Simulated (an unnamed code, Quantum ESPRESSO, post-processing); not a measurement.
# Thickness dependence of 1T-MgF2, part 5 of 7

Wanted: polarisability and band edges of 1T-MgF2, layer by layer.

Quantum ESPRESSO 7.5; plane-wave DFT, RPBE, GBRV ultrasoft pseudopotentials made under PBE; geometry by the unnamed code with PAW datasets.

So far. Step 6 (Electrostatic potential, 1 layer): The slope in the vacuum is 0.100 eV/Å for an applied 0.10 V/Å, as it should be. Step 13 (Potential by pp.x, 2 layers): The slope in the vacuum is 0.100 eV/Å for an applied 0.10 V/Å, as it should be.

## Step 14: Band structure, 2 layers: no field

The input, n2.f0.bands.in:

```
&control
  prefix = 'n2.f0.bands'
  outdir = './out'
  pseudo_dir = './pseudo'
  calculation = 'bands'
  tefield = .true.
  dipfield = .true.
/
&system
  ibrav = 0
  nat = 6
  ntyp = 2
  ecutwfc = 40
  ecutrho = 200
  input_dft = 'rpbe'
  occupations = 'smearing'
  smearing = 'fd'
  degauss = 0.004
  edir = 3
  emaxpos = 0.97
  eopreg = 0.04
  eamp = 0.0
  nbnd = 28
/
&electrons
  conv_thr = 1e-07
  mixing_beta = 0.4
  electron_maxstep = 120
  mixing_mode = 'local-TF'
/
ATOMIC_SPECIES
  F   18.9984  f_pbe_v1.4.uspp.F.UPF
  Mg  24.3050  mg_pbe_v1.4.uspp.F.UPF
CELL_PARAMETERS angstrom
  3.09530329529803 -0.00000000000000 -0.00000000000000
  -1.54765164764901 2.68061128614578 -0.00000000000000
  -0.00000000000000 -0.00000000000000 23.87770876400000
ATOMIC_POSITIONS crystal
  F   0.666666666667 0.333333333333 0.367324501657
  Mg  0.000000000000 0.000000000000 0.406978944053
  F   0.333333333333 0.666666666667 0.446427667313
  F   0.666666666667 0.333333333333 0.553572331770
  Mg  -0.000000000000 -0.000000000000 0.593021053408
  F   0.333333333333 0.666666666667 0.632675501799
K_POINTS crystal_b
4
  0.0000000000 0.0000000000 0.0000000000 12
  0.5000000000 0.0000000000 0.0000000000 12
  0.3333333333 0.3333333333 0.0000000000 12
  0.0000000000 0.0000000000 0.0000000000 1
```

On the command line:

```sh
$ cp -r out/n2.f0.save out/n2.f0.bands.save
$ cp out/n2.f0.xml out/n2.f0.bands.xml
$ OMP_NUM_THREADS=1 mpirun -n 4 pw.x -nk 4 -in n2.f0.bands.in > n2.f0.bands.out
```

Output:

```text
[banner, memory and clock lines left out]
Program PWSCF v.7.5 starts

          URL

     Presently no symmetry can be used with electric field

     IMPORTANT: XC functional enforced from input :
     Exchange-correlation= RPBE
                           (   1   4  44   4   0   0   0)
     Any further DFT definition will be discarded
     Please, verify this is what you really want

     Atomic positions and unit cell read from directory:
     ./out/n2.f0.bands.save/

     G-vector sticks info

     bravais-lattice index     =            0
     lattice parameter (alat)  =       5.8493  a.u.
     unit-cell volume          =    1336.9843 (a.u.)^3
     number of atoms/cell      =            6
     number of atomic types    =            2
     number of electrons       =        48.00
     number of Kohn-Sham states=           28
     kinetic-energy cutoff     =      40.0000  Ry
     charge density cutoff     =     200.0000  Ry
     Exchange-correlation= RPBE
                           (   1   4  44   4   0   0   0)

     celldm(1)=   5.849276  celldm(2)=   0.000000  celldm(3)=   0.000000
     celldm(4)=   0.000000  celldm(5)=   0.000000  celldm(6)=   0.000000

     crystal axes: (cart. coord. in units of alat)
               a(1) = (   1.000000  -0.000000  -0.000000 )
               a(2) = (  -0.500000   0.866025  -0.000000 )
               a(3) = (  -0.000000  -0.000000   7.714174 )

     reciprocal axes: (cart. coord. in units 2 pi/alat)
               b(1) = (  1.000000  0.577350  0.000000 )
               b(2) = (  0.000000  1.154701  0.000000 )
               b(3) = (  0.000000  0.000000  0.129632 )

     PseudoPot. # 1 for F  read from file:
     ./pseudo/f_pbe_v1.4.uspp.F.UPF
     Pseudo is Ultrasoft, Zval =  7.0
     Generated by new atomic code, or converted to UPF format
     Using radial grid of  799 points,  4 beta functions with:
                l(1) =   0
                l(2) =   0
                l(3) =   1
                l(4) =   1
     Q(r) pseudized with  8 coefficients,  rinner =    0.950   0.950   0.950

     PseudoPot. # 2 for Mg read from file:
     ./pseudo/mg_pbe_v1.4.uspp.F.UPF
     Pseudo is Ultrasoft, Zval = 10.0
     Generated by new atomic code, or converted to UPF format
     Using radial grid of  821 points,  7 beta functions with:
                l(1) =   0
                l(2) =   0
                l(3) =   0
                l(4) =   1
                l(5) =   1
                l(6) =   2
                l(7) =   2
     Q(r) pseudized with  8 coefficients,  rinner =    1.200   1.200   1.200
                                                       1.200   1.200

     atomic species   valence    mass     pseudopotential
     F                 7.00    18.99840     F ( 1.00)
     Mg               10.00    24.30500     Mg( 1.00)

     No symmetry found

   Cartesian axes

     site n.     atom                  positions (alat units)
         1        F      tau(   1) = (   0.5000000   0.2886751   2.8336052  )
         2        Mg     tau(   2) = (   0.0000000   0.0000000   3.1395065  )
         3        F      tau(   3) = (  -0.0000000   0.5773503   3.4438208  )
         4        F      tau(   4) = (   0.5000000   0.2886751   4.2703534  )
         5        Mg     tau(   5) = (   0.0000000   0.0000000   4.5746677  )
         6        F      tau(   6) = (  -0.0000000   0.5773503   4.8805690  )

     number of k points=    37  Fermi-Dirac smearing, width (Ry)=  0.0040
                       cart. coord. in units 2pi/alat
        k(    1) = (   0.0000000   0.0000000   0.0000000), wk =   0.0540541
        k(    2) = (   0.0416667   0.0240563   0.0000000), wk =   0.0540541
        k(    3) = (   0.0833333   0.0481125   0.0000000), wk =   0.0540541
        k(    4) = (   0.1250000   0.0721688   0.0000000), wk =   0.0540541
        k(    5) = (   0.1666667   0.0962250   0.0000000), wk =   0.0540541
        k(    6) = (   0.2083333   0.1202813   0.0000000), wk =   0.0540541
        k(    7) = (   0.2500000   0.1443376   0.0000000), wk =   0.0540541
        k(    8) = (   0.2916667   0.1683938   0.0000000), wk =   0.0540541
        k(    9) = (   0.3333333   0.1924501   0.0000000), wk =   0.0540541
        k(   10) = (   0.3750000   0.2165064   0.0000000), wk =   0.0540541
        k(   11) = (   0.4166667   0.2405626   0.0000000), wk =   0.0540541
        k(   12) = (   0.4583333   0.2646189   0.0000000), wk =   0.0540541
        k(   13) = (   0.5000000   0.2886751   0.0000000), wk =   0.0540541
        k(   14) = (   0.4861111   0.3127314   0.0000000), wk =   0.0540541
        k(   15) = (   0.4722222   0.3367877   0.0000000), wk =   0.0540541
        k(   16) = (   0.4583333   0.3608439   0.0000000), wk =   0.0540541
        k(   17) = (   0.4444444   0.3849002   0.0000000), wk =   0.0540541
        k(   18) = (   0.4305556   0.4089564   0.0000000), wk =   0.0540541
        k(   19) = (   0.4166667   0.4330127   0.0000000), wk =   0.0540541
        k(   20) = (   0.4027778   0.4570690   0.0000000), wk =   0.0540541
        k(   21) = (   0.3888889   0.4811252   0.0000000), wk =   0.0540541
        k(   22) = (   0.3750000   0.5051815   0.0000000), wk =   0.0540541
        k(   23) = (   0.3611111   0.5292377   0.0000000), wk =   0.0540541
        k(   24) = (   0.3472222   0.5532940   0.0000000), wk =   0.0540541
        k(   25) = (   0.3333333   0.5773503   0.0000000), wk =   0.0540541
        k(   26) = (   0.3055556   0.5292377   0.0000000), wk =   0.0540541
        k(   27) = (   0.2777778   0.4811252   0.0000000), wk =   0.0540541
        k(   28) = (   0.2500000   0.4330127   0.0000000), wk =   0.0540541
        k(   29) = (   0.2222222   0.3849002   0.0000000), wk =   0.0540541
        k(   30) = (   0.1944444   0.3367877   0.0000000), wk =   0.0540541
        k(   31) = (   0.1666667   0.2886751   0.0000000), wk =   0.0540541
        k(   32) = (   0.1388889   0.2405626   0.0000000), wk =   0.0540541
        k(   33) = (   0.1111111   0.1924501   0.0000000), wk =   0.0540541
        k(   34) = (   0.0833333   0.1443376   0.0000000), wk =   0.0540541
        k(   35) = (   0.0555556   0.0962250   0.0000000), wk =   0.0540541
        k(   36) = (   0.0277778   0.0481125   0.0000000), wk =   0.0540541
        k(   37) = (   0.0000000   0.0000000   0.0000000), wk =   0.0540541

     Dense  grid:    63773 G-vectors     FFT dimensions: (  27,  27, 216)

     Smooth grid:    45799 G-vectors     FFT dimensions: (  24,  24, 192)

     The potential is recalculated from file :
     ./out/n2.f0.bands.save/charge-density

     negative rho (up, down):  2.885E-04 0.000E+00

     Adding external electric field

     Computed dipole along edir(3) :
[...]
-25.4613 -25.4404 -25.2879 -25.2776  -8.6115  -8.5669  -8.1105  -7.9321
    -7.2084  -7.1476  -6.4454  -6.4341  -6.3614  -6.2212  -6.0520  -6.0257
     6.9361   6.9564   7.1531   7.4207

          k = 0.4722 0.3368 0.0000 (  5728 PWs)   bands (ev):

   -76.7621 -76.7621 -43.5481 -43.5481 -43.5305 -43.5304 -43.5076 -43.5076
   -25.4585 -25.4379 -25.2880 -25.2779  -8.5979  -8.5548  -8.1043  -7.9269
    -7.2398  -7.1848  -6.4642  -6.4538  -6.3635  -6.2063  -6.0468  -6.0160
     6.9823   6.9937   7.1903   7.4470

          k = 0.4583 0.3608 0.0000 (  5730 PWs)   bands (ev):

   -76.7620 -76.7620 -43.5474 -43.5474 -43.5304 -43.5303 -43.5088 -43.5088
   -25.4538 -25.4338 -25.2881 -25.2786  -8.5756  -8.5349  -8.0944  -7.9186
    -7.2893  -7.2430  -6.5078  -6.4735  -6.3608  -6.1865  -6.0402  -6.0019
     7.0500   7.0577   7.2554   7.4894

          k = 0.4444 0.3849 0.0000 (  5720 PWs)   bands (ev):

   -76.7620 -76.7620 -43.5464 -43.5464 -43.5303 -43.5303 -43.5105 -43.5105
   -25.4473 -25.4281 -25.2885 -25.2798  -8.5446  -8.5075  -8.0814  -7.9077
    -7.3536  -7.3178  -6.5604  -6.5052  -6.3514  -6.1649  -6.0337  -5.9859
     7.1181   7.1603   7.3517   7.5462

          k = 0.4306 0.4090 0.0000 (  5720 PWs)   bands (ev):

   -76.7620 -76.7620 -43.5452 -43.5451 -43.5302 -43.5302 -43.5126 -43.5126
   -25.4391 -25.4210 -25.2893 -25.2816  -8.5055  -8.4732  -8.0662  -7.8952
    -7.4286  -7.4049  -6.6185  -6.5458  -6.3366  -6.1429  -6.0291  -5.9704
     7.1919   7.2871   7.4800   7.6155

          k = 0.4167 0.4330 0.0000 (  5726 PWs)   bands (ev):

   -76.7619 -76.7619 -43.5437 -43.5437 -43.5301 -43.5301 -43.5150 -43.5150
   -25.4295 -25.4127 -25.2908 -25.2842  -8.4588  -8.4329  -8.0501  -7.8820
    -7.5104  -7.5000  -6.6786  -6.5914  -6.3177  -6.1217  -6.0273  -5.9572
     7.2686   7.4344   7.6372   7.6954

          k = 0.4028 0.4571 0.0000 (  5728 PWs)   bands (ev):

   -76.7618 -76.7618 -43.5420 -43.5420 -43.5300 -43.5299 -43.5176 -43.5176
   -25.4185 -25.4033 -25.2932 -25.2879  -8.4049  -8.3878  -8.0345  -7.8696
    -7.5991  -7.5946  -6.7375  -6.6379  -6.2958  -6.1024  -6.0284  -5.9477
     7.3469   7.5981   7.7845   7.8177

          k = 0.3889 0.4811 0.0000 (  5734 PWs)   bands (ev):

   -76.7618 -76.7618 -43.5401 -43.5401 -43.5299 -43.5298 -43.5204 -43.5204
   -25.4065 -25.3931 -25.2966 -25.2928  -8.3448  -8.3395  -8.0213  -7.8594
    -7.6988  -7.6766  -6.7916  -6.6819  -6.2711  -6.0883  -6.0300  -5.9430
     7.4258   7.7731   7.8810   8.0138

          k = 0.3750 0.5052 0.0000 (  5738 PWs)   bands (ev):

   -76.7617 -76.7617 -43.5381 -43.5380 -43.5298 -43.5297 -43.5232 -43.5232
   -25.3938 -25.3825 -25.3012 -25.2991  -8.2908  -8.2791  -8.0123  -7.8535
    -7.7953  -7.7514  -6.8377  -6.7199  -6.2440  -6.0857  -6.0260  -5.9434
     7.5035   7.9536   7.9832   8.2138

          k = 0.3611 0.5292 0.0000 (  5736 PWs)   bands (ev):

   -76.7617 -76.7617 -43.5359 -43.5359 -43.5298 -43.5297 -43.5260 -43.5260
   -25.3810 -25.3723 -25.3069 -25.3063  -8.2464  -8.2093  -8.0091  -7.8912
    -7.8469  -7.8120  -6.8727  -6.7490  -6.2147  -6.0979  -6.0132  -5.9493
     7.5764   8.0858   8.1348   8.3773

          k = 0.3472 0.5533 0.0000 (  5732 PWs)   bands (ev):

   -76.7617 -76.7617 -43.5336 -43.5336 -43.5297 -43.5297 -43.5287 -43.5287
   -25.3693 -25.3642 -25.3133 -25.3130  -8.2143  -8.1384  -8.0117  -7.9715
    -7.8508  -7.8500  -6.8942  -6.7671  -6.1836  -6.1207  -5.9960  -5.9606
     7.6367   8.1825   8.3047   8.4689

          k = 0.3333 0.5774 0.0000 (  5748 PWs)   bands (ev):

   -76.7617 -76.7617 -43.5313 -43.5313 -43.5312 -43.5312 -43.5297 -43.5297
   -25.3623 -25.3623 -25.3164 -25.3164  -8.2031  -8.0905  -8.0179  -8.0179
    -7.8579  -7.8579  -6.9014  -6.7732  -6.1509  -6.1509  -5.9772  -5.9772
     7.6648   8.2356   8.4493   8.4493

          k = 0.3056 0.5292 0.0000 (  5746 PWs)   bands (ev):

   -76.7617 -76.7617 -43.5353 -43.5353 -43.5300 -43.5299 -43.5263 -43.5263
   -25.3864 -25.3771 -25.3032 -25.3020  -8.2285  -8.1788  -8.0385  -7.9087
    -7.8577  -7.7905  -6.8751  -6.7508  -6.2279  -6.0852  -6.0217  -5.9392
     7.4507   7.8699   8.1328   8.4943

          k = 0.2778 0.4811 0.0000 (  5728 PWs)   bands (ev):

   -76.7619 -76.7619 -43.5376 -43.5376 -43.5304 -43.5304 -43.5215 -43.5215
   -25.4327 -25.4173 -25.2808 -25.2743  -8.2493  -8.2409  -8.0614  -7.9094
    -7.7145  -7.6727  -6.8068  -6.6930  -6.3207  -6.1011  -5.9980  -5.9031
     6.8593   7.1536   7.5790   8.5060

          k = 0.2500 0.4330 0.0000 (  5740 PWs)   bands (ev):

   -76.7621 -76.7621 -43.5378 -43.5378 -43.5312 -43.5311 -43.5168 -43.5168
   -25.4926 -25.4714 -25.2588 -25.2461  -8.2464  -8.2265  -8.0655  -7.9064
    -7.5577  -7.5490  -6.7154  -6.6153  -6.4204  -6.1777  -5.9247  -5.8716
     6.1468   6.3893   6.8912   7.6567

          k = 0.2222 0.3849 0.0000 (  5738 PWs)   bands (ev):

   -76.7625 -76.7625 -43.5358 -43.5358 -43.5323 -43.5322 -43.5125 -43.5125
   -25.5629 -25.5362 -25.2396 -25.2204  -8.1962  -8.1541  -8.0359  -7.8699
    -7.4366  -7.4112  -6.6165  -6.5310  -6.5147  -6.2611  -5.8524  -5.8473
     5.4166   5.6482   6.2116   6.8625

          k = 0.1944 0.3368 0.0000 (  5730 PWs)   bands (ev):

   -76.7629 -76.7629 -43.5336 -43.5335 -43.5319 -43.5318 -43.5086 -43.5086
   -25.6405 -25.6084 -25.2240 -25.1983  -8.0998  -8.0459  -7.9625  -7.7921
    -7.3416  -7.2797  -6.5922  -6.5180  -6.4506  -6.3396  -5.8341  -5.7874
     4.7073   4.9563   5.5759   6.1592

          k = 0.1667 0.2887 0.0000 (  5714 PWs)   bands (ev):

   -76.7634 -76.7634 -43.5351 -43.5350 -43.5262 -43.5262 -43.5053 -43.5052
   -25.7211 -25.6842 -25.2123 -25.1803  -7.9747  -7.9397  -7.8327  -7.6724
    -7.2570  -7.1644  -6.6321  -6.4326  -6.4162  -6.3657  -5.8365  -5.7357
     4.0369   4.3250   5.0005   5.5488

          k = 0.1389 0.2406 0.0000 (  5696 PWs)   bands (ev):

   -76.7640 -76.7640 -43.5366 -43.5365 -43.5196 -43.5196 -43.5024 -43.5024
   -25.8003 -25.7590 -25.2043 -25.1665  -7.8645  -7.8445  -7.6609  -7.5167
    -7.1616  -7.0630  -6.6288  -6.4495  -6.3600  -6.3082  -5.8592  -5.7025
     3.4169   3.7607   4.4979   5.0311

          k = 0.1111 0.1925 0.0000 (  5660 PWs)   bands (ev):

   -76.7645 -76.7645 -43.5382 -43.5381 -43.5126 -43.5126 -43.5002 -43.5002
   -25.8732 -25.8283 -25.1993 -25.1563  -7.8352  -7.7336  -7.4670  -7.3394
    -7.0475  -6.9730  -6.5763  -6.4479  -6.3019  -6.2586  -5.9064  -5.6921
     2.8602   3.2698   4.0776   4.6056

          k = 0.0833 0.1443 0.0000 (  5662 PWs)   bands (ev):

   -76.7650 -76.7650 -43.5395 -43.5394 -43.5062 -43.5061 -43.4985 -43.4985
   -25.9353 -25.8875 -25.1965 -25.1494  -7.8439  -7.6578  -7.2608  -7.1602
    -6.9465  -6.8990  -6.4725  -6.4002  -6.2584  -6.2215  -5.9797  -5.7055
     2.3852   2.8618   3.7458   4.2728

          k = 0.0556 0.0962 0.0000 (  5663 PWs)   bands (ev):

   -76.7654 -76.7654 -43.5406 -43.5405 -43.5009 -43.5009 -43.4973 -43.4973
   -25.9827 -25.9329 -25.1953 -25.1450  -7.8674  -7.6167  -7.0580  -7.0006
    -6.8837  -6.8492  -6.3426  -6.3186  -6.2283  -6.1970  -6.0749  -5.7383
     2.0160   2.5511   3.5066   4.0337

          k = 0.0278 0.0481 0.0000 (  5655 PWs)   bands (ev):

   -76.7656 -76.7656 -43.5413 -43.5412 -43.4975 -43.4975 -43.4966 -43.4965
   -26.0124 -25.9613 -25.1949 -25.1427  -7.8878  -7.5992  -6.8889  -6.8862
    -6.8528  -6.8228  -6.2430  -6.2394  -6.2103  -6.1842  -6.1681  -5.7764
     1.7795   2.3546   3.3622   3.8895

          k = 0.0000 0.0000 0.0000 (  5653 PWs)   bands (ev):

   -76.7657 -76.7657 -43.5416 -43.5414 -43.4963 -43.4963 -43.4963 -43.4963
   -26.0225 -25.9710 -25.1948 -25.1419  -7.8956  -7.5946  -6.8438  -6.8438
    -6.8148  -6.8148  -6.2387  -6.2057  -6.2057  -6.1804  -6.1804  -5.7948
     1.6977   2.2872   3.3140   3.8413

     XML data file, pseudopotentials, collected wavefunctions

Note: The following floating-point exceptions are signalling: IEEE_UNDERFLOW_FLAG
Note: The following floating-point exceptions are signalling: IEEE_UNDERFLOW_FLAG
Note: The following floating-point exceptions are signalling: IEEE_UNDERFLOW_FLAG
Note: The following floating-point exceptions are signalling: IEEE_UNDERFLOW_FLAG
[key lines of the parts left out:]
Dipole field          0.0000 Ry au,
```

Read from the output:

| Item | Value |
| --- | --- |
| dipole along the normal | 0 e·Å |
| valence top, on the run's zero | -5.692 eV |
| conduction bottom, on the run's zero | 1.698 eV |
| gap by band count | 7.390 eV |

Band numbers count within the set of bands kept for display. The electronic bands at the labelled points (eV, zero at the highest filled level of the SCF mesh; v1 is the highest filled band, c1 the lowest empty one):

```
  point     v4     v3     v2     v1
      Γ  -0.51  -0.48  -0.48  -0.10
halfway  -0.62  -0.57  -0.17  -0.02
      M  -0.66  -0.53  -0.36  -0.33
halfway  -0.62  -0.43  -0.33  -0.26
      K  -0.45  -0.45  -0.28  -0.28
halfway  -0.72  -0.67  -0.14  -0.04
      Γ  -0.51  -0.48  -0.48  -0.10
```

## Step 15: Polarisability from the dipole between 0 and 0.1 V/A, 2 layers

Numbers from this step:

```
polarisability a cell      : 2.650 Å³
sheet polarisability 4πα/A : 4.014 Å
```

The change of the potential energy, second field less first by z:

z (Å), change of the potential energy, second field less first (eV) and a bar from the least value:
```
        0     -0.496 #######
        1     -0.893 
        2     -0.793 ##
        3     -0.693 ###
        4     -0.593 #####
        5     -0.493 #######
        6     -0.393 ########
        7     -0.294 ##########
        8     -0.206 ###########
        9     -0.155 ############
       10     -0.110 #############
       11     -0.066 ##############
       12      0.005 ###############
       13      0.071 ################
       14      0.116 #################
       15      0.160 ##################
       16      0.215 ##################
       17      0.306 ####################
       18      0.406 ######################
       19      0.506 #######################
       20      0.606 #########################
       21      0.706 ###########################
       22      0.806 ############################
       23      0.906 ##############################
```

(Part 5 of 7 ends here.)

[Logs are printed without paths, hosts, clocks, repeated set-up lines and the standing remarks that a program may print on its own settings, such as how far it seeks lower states.]

[Hosts, paths, dates, database ids (printed as entryN), source tags and the programs' standing remarks are cut or masked in the printed files.]

[Maps of the electrostatic potential energy from the unnamed code leave out the sawtooth potential of an applied field or a dipole correction, so their vacuum need not be flat; planar profiles and work functions include it.]
